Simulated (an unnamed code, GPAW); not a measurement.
**benzene-1,3-dithiol between two Ni chains: relaxation, then transmission at several levels**

Aim: the conductance of benzene-1,3-dithiol between two Ni chains after relaxation, and whether geometry, basis or functional moves it most.

Method: unnamed-code plane waves; relaxation of the junction with the lead ends held; PAW set soft_1, in the first sound run; inputs show where later runs differ, in GPAW 26.7.0 and the unnamed code.

Most raw output is cut from this account.

## (1) The structure

The cell holds 28 atoms: 16 Ni, 2 S, 4 H and 6 C. Cell: a = 18.088 Å, b = 9.310 Å, c = 37.783 Å, α = 90.0°, β = 90.0°, γ = 90.0°. Regions: left lead, 8 atoms (8 Ni); channel, 12 atoms (2 S, 4 H and 6 C); right lead, 8 atoms (8 Ni). Vacuum lies along a and b. The structure is stacked along c, and the current runs across the ab planes.

## (2) Relaxation

Transmission follows bond lengths closely, so the atoms between the held lead ends are relaxed first, from a slightly shaken start that lets symmetry break.

The input, input.yaml:

```yaml
crystal:
  lattice:
    - [18.0876779068, 0.0, 0.0]
    - [0.0, 9.3099375671, 0.0]
    - [0.0, 0.0, 37.7829553279]
  atoms:
    - { symbol: Ni, position: [0.5, 0.5, 0.0285843177], spin: 1.0 }
    - { symbol: Ni, position: [0.5, 0.5, 0.0857529532], spin: 1.0 }
    - { symbol: Ni, position: [0.5, 0.5, 0.1429215887], spin: 1.0 }
    - { symbol: Ni, position: [0.5, 0.5, 0.2000902241], spin: 1.0 }
    - { symbol: Ni, position: [0.5, 0.5, 0.2572588596], spin: 1.0 }
    - { symbol: Ni, position: [0.5, 0.5, 0.3144274951], spin: 1.0 }
    - { symbol: Ni, position: [0.4979983343, 0.5004232829, 0.3714127168], spin: 1.0 }
    - { symbol: Ni, position: [0.4991305435, 0.5009387955, 0.4295019076], spin: 1.0 }
[... 16 atom lines left out ...]
    - { symbol: Ni, position: [0.5, 0.5, 0.7999097759], spin: 1.0 }
    - { symbol: Ni, position: [0.5, 0.5, 0.8570784113], spin: 1.0 }
    - { symbol: Ni, position: [0.5, 0.5, 0.9142470468], spin: 1.0 }
    - { symbol: Ni, position: [0.5, 0.5, 0.9714156823], spin: 1.0 }
magnetization:
  spin_polarized: true
kpoints:
  mp_grid: { grid: [1, 1, 2] }
hamiltonian:
  xc: pbe
  pseudopotentials: { kind: paw, paw: { folder: soft_1 } }
scf:
  occupations: { method: fermi_dirac, width: 0.1 }
relax:
  f_tol: 0.03
  max_steps: 80
  constraints: [{ sites: [0, 1, 2, 3, 4, 5, 22, 23, 24, 25, 26, 27] }]
```

Command:

```
> dft run input.yaml --threads 4 --pin off --max-ram 8192MiB --backend cpu --events-out ev --progress --plain --runs-dir out
```

It took 2.1 h on 4 threads of Arm Neoverse V1, shared host; peak memory 7.4 GiB; 8.2 h of CPU time.

Relaxation path (22 of 35):

```csv
step,energy less that of the first step (eV),largest force component (eV/Å)
1,0.0000,8.8753
3,-1.2627,1.1464
4,-1.5194,0.4841
6,-1.9233,0.3094
7,-2.1481,0.2802
9,-2.3962,0.2159
11,-2.5583,0.5971
12,-2.6902,0.2263
14,-2.9616,0.2276
16,-3.2161,0.1677
17,-3.3078,0.1895
19,-3.4276,0.1147
20,-3.4671,0.1095
22,-3.5341,0.2288
24,-3.5886,0.0727
25,-3.6066,0.0868
27,-3.6247,0.1553
29,-3.6323,0.1365
30,-3.6338,0.1362
32,-3.6359,0.0196
33,-3.6359,0.0195
35,-3.6361,0.0068
```

The atoms that moved most (Å):

```csv
atom,dx,dy,dz,length
H16,-2.489,-1.860,-0.496,3.147
H19,-2.582,-1.605,-0.514,3.083
C15,-2.505,-1.675,-0.457,3.048
C17,-2.529,-1.467,-0.509,2.968
S20,-2.646,-1.097,-0.638,2.935
H10,-2.362,-1.641,-0.519,2.922
C12,-2.376,-1.487,-0.558,2.858
C18,-2.481,-1.246,-0.598,2.840
```

Numbers from this step:

```yaml
free_energy: -96768.0214 eV
smearing_term_ts: 1.405 eV
magnetization: 17.00 μB
absolute_magnetization: 18.02 μB
symmetry_operations: 1
```

Site moment by element, in μB:

```csv
element,atoms,mean,spread (r.m.s.),least,largest
Ni,16,1.01,0.12,0.72,1.10
S,2,0.04,0.02,0.02,0.06
H,4,0.00,0.00,0.00,0.00
C,6,0.00,0.01,-0.01,0.01
```

The atoms farthest from the mean of their element:

```csv
atom,"x, y, z (Å)",site moment (μB)
Ni8,"8.81, 3.62, 13.92",0.72
Ni7,"9.45, 5.79, 13.83",0.72
Ni2,"9.04, 4.65, 3.24",1.10
Ni24,"9.04, 4.65, 28.06",1.10
Ni28,"9.04, 4.65, 36.70",1.09
Ni21,"8.97, 4.92, 22.88",0.93
Ni26,"9.04, 4.65, 32.38",1.09
Ni6,"9.04, 4.65, 11.88",0.93
```

The relaxation lowered the energy of the cell by 3.64 eV.

## (3) Plane waves, PBE

Plane waves give the reference curve, free of the bias of atom-centred orbitals.

This step: unnamed-code plane waves; Landauer transmission by layers, zero bias; PAW set soft_1 (unnamed code).

The input, input.yaml:

```yaml
crystal:
  lattice:
    - [18.0876779068, 0.0, 0.0]
    - [0.0, 9.3099375671, 0.0]
    - [0.0, 0.0, 37.7829553279]
  atoms:
    - { symbol: Ni, position: [0.5, 0.5, 0.0285843177], spin: 1.0 }
    - { symbol: Ni, position: [0.5, 0.5, 0.0857529532], spin: 1.0 }
    - { symbol: Ni, position: [0.5, 0.5, 0.1429215887], spin: 1.0 }
    - { symbol: Ni, position: [0.5, 0.5, 0.2000902241], spin: 1.0 }
    - { symbol: Ni, position: [0.5, 0.5, 0.2572588596], spin: 1.0 }
    - { symbol: Ni, position: [0.5, 0.5, 0.3144274951], spin: 1.0 }
    - { symbol: Ni, position: [0.522602531, 0.6214262126, 0.3659227091], spin: 1.0 }
    - { symbol: Ni, position: [0.4871404718, 0.3885530709, 0.3683219875], spin: 1.0 }
[... 16 atom lines left out ...]
    - { symbol: Ni, position: [0.5, 0.5, 0.7999097759], spin: 1.0 }
    - { symbol: Ni, position: [0.5, 0.5, 0.8570784113], spin: 1.0 }
    - { symbol: Ni, position: [0.5, 0.5, 0.9142470468], spin: 1.0 }
    - { symbol: Ni, position: [0.5, 0.5, 0.9714156823], spin: 1.0 }
magnetization:
  spin_polarized: true
kpoints:
  mp_grid: { grid: [1, 1, 2] }
hamiltonian:
  xc: pbe
  pseudopotentials: { kind: paw, paw: { folder: soft_1 } }
scf:
  occupations: { method: fermi_dirac, width: 0.1 }
output:
  transmission:
    leads: [[0, 1]]
    e_range: [-2, 2]
    de: 0.025
    kmesh: [1, 1]
    reduced_basis: true
  write_potential: true
  write_density: true
  volumetric_format: npy
  elf: true
```

Elapsed: 3.4 s, on 4 threads; peak memory 0.44 GiB.

The program refused the input before any cycle.

The program's message: “Error: memory limit exceeded: the `transmission` phase of `transmission` needs 8.97 GiB against the run's memory maximum of 8.00 GiB; largest carriers: transmission 6.40 GiB, source scf state 1.57 GiB …”

## (4) GPAW, dzp

The script solves lead and junction separately, takes H and S in the orbital basis, and joins semi-infinite leads through their self-energies; the dzp basis is the working standard.

This step: GPAW LCAO, PAW setups; Landauer transmission from Green's functions with principal layers (ASE), zero bias (GPAW 26.7.0).

The input, run.py:

```python
import json
import numpy as np
from ase import Atoms
from ase.transport.calculators import TransportCalculator
from gpaw import GPAW, FermiDirac
from gpaw.lcao.tools import get_lcao_hamiltonian
from scipy.linalg import eigh

# The junction with lead layers at both ends, along the third cell vector
device = Atoms(
    ['Ni', 'Ni', 'Ni', 'Ni', 'Ni', 'Ni', 'Ni', 'Ni', 'S', 'H', 'C', 'C', 'H', 'C', 'C', 'H', 'C', 'C', 'H', 'S', 'Ni', 'Ni', 'Ni', 'Ni', 'Ni', 'Ni', 'Ni', 'Ni'],
    positions=[
        [9.04384, 4.65497, 1.08000],
        [9.04384, 4.65497, 3.24000],
        [9.04384, 4.65497, 5.40000],
        [9.04384, 4.65497, 7.56000],
        [9.04384, 4.65497, 9.72000],
        [9.04384, 4.65497, 11.88000],
        [9.45267, 5.78544, 13.82564],
        [8.81124, 3.61740, 13.91629],
        [8.36883, 4.99690, 15.51316],
        [11.23260, 4.43979, 16.21921],
        [9.27466, 4.79309, 17.07318],
        [10.65247, 4.54096, 17.13608],
        [7.46001, 5.12764, 18.20626],
        [8.53044, 4.92531, 18.25671],
        [11.26607, 4.42462, 18.38503],
        [12.33834, 4.23149, 18.43751],
        [10.53482, 4.54795, 19.56662],
        [9.15205, 4.79937, 19.52134],
        [11.03155, 4.45047, 20.53173],
        [8.11101, 4.95545, 20.95636],
        [8.96600, 4.92276, 22.88476],
        [8.91345, 6.34909, 24.54025],
        [9.04384, 4.65497, 25.90296],
        [9.04384, 4.65497, 28.06296],
        [9.04384, 4.65497, 30.22296],
        [9.04384, 4.65497, 32.38296],
        [9.04384, 4.65497, 34.54296],
        [9.04384, 4.65497, 36.70296]],
    cell=[[18.08768, 0.0, 0.0], [0.0, 9.30994, 0.0], [0.0, 0.0, 37.78296]],
    pbc=True,
    magmoms=[1.0, 1.0, 1.0, 1.0, 1.0, 1.0, 1.0, 1.0, 0.0, 0.0, 0.0, 0.0, 0.0, 0.0, 0.0, 0.0, 0.0, 0.0, 0.0, 0.0, 1.0, 1.0, 1.0, 1.0, 1.0, 1.0, 1.0, 1.0])

# One principal layer of the lead: the first 5 atoms of the device
lead = Atoms(
    ['Ni', 'Ni', 'Ni', 'Ni', 'Ni'],
    positions=[
        [9.04384, 4.65497, 1.08000],
        [9.04384, 4.65497, 3.24000],
        [9.04384, 4.65497, 5.40000],
        [9.04384, 4.65497, 7.56000],
        [9.04384, 4.65497, 9.72000]],
    cell=[[18.08768, 0.0, 0.0], [0.0, 9.30994, 0.0], [0.0, 0.0, 10.8]],
    pbc=True,
    magmoms=[1.0, 1.0, 1.0, 1.0, 1.0])

settings = dict(mode='lcao', basis='dzp', xc='PBE', h=0.18,
                occupations=FermiDirac(0.1), maxiter=250,
                mixer=dict(beta=0.05, nmaxold=8, weight=100.0),
                convergence=dict(density=0.0001))
energies = np.arange(-2, 2 + 1e-9, 0.025)
eta = 0.0001
n1, n2 = 1, 1
# k and -k transmit alike, so half of the mesh across the current serves
mesh = [(i, j) for i in range(n1) for j in range(n2) if (i, j) <= (-i % n1, -j % n2)]
weights = np.array([1 if (i, j) == (-i % n1, -j % n2) else 2 for i, j in mesh]) / (n1 * n2)

# [... helper functions left out ...]
fermi_lead = ground_state(lead, (1, 1, 11), 'lead.txt')
fermi_device = ground_state(device, (1, 1, 2), 'device.txt')
# [... loop over the mesh left out, but for ...]
        # Shift the lead onto the potential of the device's first layer
        shift = ((H[:, 0, 0] - H0[:, 0, 0]) / S0[0, 0]).real.mean()
# [...]
kT = 8.617333e-5 * 300
bias = [0.1, 0.2, 0.5, 1.0, 1.5, 2.0]
# [... integrals and printing left out ...]
```

Command:

```
> OMP_NUM_THREADS=1 OPENBLAS_NUM_THREADS=1 python run.py
```

This step gave:

| Item | Value |
| --- | --- |
| conductance | 0.01289 G₀ |
| largest coupling past the next principal layer | 1.00e-5 eV |
| largest misfit of the first principal layer | 0.1771 eV |
| shift that aligns the lead | -0.01259 eV |
| basis functions of the junction | 556 |
| basis functions of a principal layer | 135 |
| transmission at the Fermi level, spin up | 0.01049 |
| transmission at the Fermi level, spin down | 0.01843 |

Each spin. Table of transmission, zone mean by energy, zero at the Fermi level:

```csv
energy (eV),"T, spin up","T, spin down"
-2.000,0.00666,0.00389
-1.800,0.0251,0.0436
-1.625,0.464,0.00942
-1.600,0.0928,0.00951
-1.400,0.0377,0.0369
-1.200,0.274,0.0468
-1.175,0.546,0.0463
-1.000,0.139,0.198
-0.950,0.225,0.0659
-0.850,0.728,0.0233
-0.800,0.170,0.0111
-0.600,0.00193,0.0863
-0.525,0.0120,0.655
-0.400,0.0129,0.0172
-0.200,0.0120,0.0153
0.000,0.0105,0.0184
0.200,0.00881,0.135
0.400,0.00714,0.0571
0.600,0.00548,0.0155
0.800,0.00404,0.0130
1.000,5.4e-4,0.00846
1.200,0.00137,0.0105
1.400,0.0164,1.9e-6
1.600,0.00329,0.0161
1.800,3.2e-4,0.00182
1.950,0.238,0.00303
2.000,0.117,0.00182
```

Not self-consistent under bias; the bias window is split evenly. Table of current through one cell, from the zero-bias transmission by bias:

```csv
bias (V),"current through one cell, from the zero-bias transmission (μA)"
0.100,0.0992
0.200,0.200
0.500,0.577
1.000,1.34
1.500,2.54
2.000,5.05
```

Table of transmission of the three most open eigenchannels by energy, zero at the Fermi level:

```csv
energy (eV),channel 1 up,channel 2 up,channel 3 up,channel 1 down,channel 2 down,channel 3 down
-2.000,0.00638,2.8e-4,3.8e-6,0.00389,0,0
-1.800,0.0235,0.00161,5.3e-6,0.0407,0.00289,3.3e-6
-1.600,0.0761,0.0167,3.3e-5,0.00797,0.00153,2.2e-7
-1.400,0.0317,0.00434,0.00168,0.0250,0.0119,1.4e-5
-1.200,0.266,0.00782,4.4e-4,0.0464,4.0e-4,2.8e-6
-1.000,0.121,0.0182,1.3e-6,0.198,1.7e-4,1.4e-5
-0.800,0.164,0.00674,2.9e-6,0.00818,0.00292,3.8e-5
-0.600,0.00193,1.1e-8,0,0.0763,0.0100,2.7e-5
-0.400,0.0129,0,0,0.0115,0.00523,5.0e-4
-0.200,0.0120,0,0,0.0120,0.00276,5.2e-4
0.000,0.0105,1.1e-12,0,0.0131,0.00530,4.3e-6
0.200,0.00881,1.4e-12,0,0.128,0.00664,5.4e-7
0.400,0.00714,1.8e-12,0,0.0535,0.00362,9.4e-7
0.600,0.00548,2.3e-12,0,0.0154,1.7e-4,2.1e-6
0.800,0.00404,3.0e-12,0,0.0130,4.4e-12,0
1.000,5.4e-4,3.7e-12,0,0.00846,5.8e-12,0
1.200,0.00137,5.2e-12,0,0.0105,8.0e-12,0
1.400,0.0164,8.4e-12,0,1.9e-6,9.0e-10,1.3e-11
1.600,0.00329,2.0e-11,0,0.0161,1.9e-11,0
1.800,3.2e-4,7.0e-12,7.0e-12,0.00182,7.2e-11,0
2.000,0.115,0.00172,2.0e-4,0.00182,6.8e-9,1.5e-11
```

Site moment by element, in μB:

```csv
element,atoms,mean,spread (r.m.s.),least,largest
Ni,16,1.10,0.15,0.77,1.21
S,2,0.04,0.03,0.01,0.07
H,4,0.00,0.00,0.00,0.00
C,6,0.00,0.01,-0.01,0.01
```

The atoms farthest from the mean of their element:

```csv
atom,"x, y, z (Å)",site moment (μB)
Ni7,"9.45, 5.79, 13.83",0.77
Ni8,"8.81, 3.62, 13.92",0.77
Ni6,"9.04, 4.65, 11.88",0.95
Ni1,"9.04, 4.65, 1.08",1.21
Ni27,"9.04, 4.65, 34.54",1.20
Ni24,"9.04, 4.65, 28.06",1.20
Ni4,"9.04, 4.65, 7.56",1.20
Ni26,"9.04, 4.65, 32.38",1.20
```

Couplings past the next layer reach 1.0e-5 eV, small enough to drop; the matrix elements of the cell's first layer differ from the bulk lead's by up to 0.18 eV. That layer keeps its own values in the calculation, and only beyond it is the lead taken as perfect. The Fermi levels of lead and junction count from different zeros of potential, one for each periodic cell; with both set to zero, the small remaining shift is what aligns them. By hand: G = 0.01289 × 77.48 μS = 0.999 μS, a resistance of 1001 kΩ; at 0.1 V a linear junction would pass 0.0999 μA, and the integral over the bias window gives 0.0992 μA.

## (5) GPAW, szp: basis = "szp(dzp)"

The second zeta is dropped, the polarisation orbitals stay.

run.py: that of step 4 with these lines changed.

```diff
@@ -57,3 +57,3 @@
 
-settings = dict(mode='lcao', basis='dzp', xc='PBE', h=0.18,
+settings = dict(mode='lcao', basis='szp(dzp)', xc='PBE', h=0.18,
                 occupations=FermiDirac(0.1), maxiter=250,
```

Hardware: 1 thread.

Numbers from this step:

| Quantity | Value |
| --- | --- |
| conductance | 0.009189 G₀ |
| largest coupling past the next principal layer | 1.01e-5 eV |
| largest misfit of the first principal layer | 0.5254 eV |
| shift that aligns the lead | -0.03837 eV |
| basis functions of the junction | 328 |
| basis functions of a principal layer | 75 |
| transmission at the Fermi level, spin up | 0.008985 |
| transmission at the Fermi level, spin down | 0.008812 |

Each spin. Table of transmission, zone mean by energy, zero at the Fermi level:

```csv
energy (eV),"T, spin up","T, spin down"
-2.000,0.0179,9.5e-4
-1.900,0.00903,0.0155
-1.800,0.00777,0.00570
-1.700,0.0297,0.00453
-1.675,0.0867,0.00754
-1.600,0.0757,0.00944
-1.500,0.0214,0.0144
-1.400,0.0105,0.0228
-1.300,0.0421,0.0355
-1.225,0.721,0.0418
-1.200,0.102,0.0417
-1.100,0.0727,0.0402
-1.025,0.312,0.0677
-1.000,0.0157,0.102
-0.950,0.124,0.299
-0.900,0.00778,0.0153
-0.800,0.0164,0.00799
-0.700,0.00778,0.00615
-0.600,0.0108,0.0183
-0.500,0.0117,0.0434
-0.450,0.0119,0.297
-0.400,0.0119,0.0130
-0.300,0.0115,0.0152
-0.200,0.0108,0.00664
-0.100,0.00995,0.00603
0.000,0.00898,0.00881
0.100,0.00797,0.00855
0.200,0.00696,0.0131
0.300,0.00597,0.0712
0.400,0.00519,0.223
0.500,0.00625,0.0215
0.575,0.121,0.0218
0.600,0.00379,0.0224
0.700,0.00192,0.0226
0.800,0.0171,0.0205
0.900,0.0298,0.0928
1.000,0.0173,1.1e-4
1.100,0.0103,0.0215
1.200,0.00586,0.0230
1.300,0.00201,0.0121
1.400,0.122,0.00568
1.500,0.107,0.141
1.600,0.103,0.137
1.700,0.110,0.127
1.800,0.139,0.139
1.900,0.224,0.195
2.000,0.760,0.658
```

Not self-consistent under bias; the bias window is split evenly. Current through one cell, from the zero-bias transmission against bias:

```csv
bias (V),"current through one cell, from the zero-bias transmission (μA)"
0.100,0.0708
0.200,0.139
0.500,0.420
1.000,1.92
1.500,2.58
2.000,3.93
```

The transmission of the three most open eigenchannels by energy, zero at the Fermi level:

```csv
energy (eV),channel 1 up,channel 2 up,channel 3 up,channel 1 down,channel 2 down,channel 3 down
-2.000,0.0177,1.1e-4,1.2e-6,9.5e-4,2.7e-12,0
-1.800,0.00584,0.00193,1.6e-6,0.00496,7.3e-4,1.2e-7
-1.600,0.0754,2.4e-4,4.2e-5,0.00934,1.0e-4,1.2e-6
-1.400,0.00928,8.5e-4,3.5e-4,0.0226,1.4e-4,1.8e-6
-1.200,0.0994,0.00263,3.6e-5,0.0412,4.2e-4,4.9e-6
-1.000,0.0145,9.7e-4,2.3e-4,0.100,0.00157,1.1e-5
-0.800,0.0158,6.4e-4,8.8e-6,0.00743,5.5e-4,4.1e-6
-0.600,0.0108,0,0,0.0178,4.8e-4,1.9e-5
-0.400,0.0119,0,0,0.0129,1.1e-4,2.8e-5
-0.200,0.0108,0,0,0.00505,0.00150,8.6e-5
0.000,0.00898,0,0,0.00459,0.00423,1.2e-6
0.200,0.00696,0,0,0.0111,0.00199,1.2e-5
0.400,0.00519,0,0,0.217,0.00560,1.0e-5
0.600,0.00379,0,0,0.0210,0.00141,4.7e-6
0.800,0.0171,0,0,0.0205,6.1e-11,0
1.000,0.0173,0,0,1.1e-4,1.0e-8,0
1.200,0.00586,1.0e-12,0,0.0230,8.4e-12,0
1.400,0.120,0.00169,1.1e-4,0.00568,6.1e-11,2.7e-12
1.600,0.0865,0.0159,3.9e-4,0.126,0.0103,4.1e-4
1.800,0.0788,0.0599,3.5e-4,0.0880,0.0506,4.2e-4
2.000,0.701,0.0589,3.9e-5,0.582,0.0760,2.3e-6
```

Site moment by element, in μB:

```csv
element,atoms,mean,spread (r.m.s.),least,largest
Ni,16,1.20,0.16,0.87,1.32
S,2,0.02,0.02,0.00,0.04
H,4,0.00,0.00,0.00,0.00
C,6,0.00,0.01,-0.01,0.01
```

The atoms farthest from the mean of their element:

```csv
atom,"x, y, z (Å)",site moment (μB)
Ni7,"9.45, 5.79, 13.83",0.87
Ni8,"8.81, 3.62, 13.92",0.88
Ni6,"9.04, 4.65, 11.88",0.98
Ni28,"9.04, 4.65, 36.70",1.32
Ni25,"9.04, 4.65, 30.22",1.32
Ni1,"9.04, 4.65, 1.08",1.32
Ni3,"9.04, 4.65, 5.40",1.31
Ni27,"9.04, 4.65, 34.54",1.31
```

The conductance, 0.00919 G₀, lies 29 % below that of the dzp run. The first layer now differs from the lead by 0.53 eV after a shift of -0.038 eV, a far poorer match of lead and junction than at the start, whatever the conductance shows.

(Part 1 of 2 ends here.)

[Logs are printed without paths, hosts, clocks, repeated set-up lines and the standing remarks that a program may print on its own settings, such as how far it seeks lower states.]

[Hosts, paths, dates, database ids (printed as entryN), source tags and the programs' standing remarks are cut or masked in the printed files.]
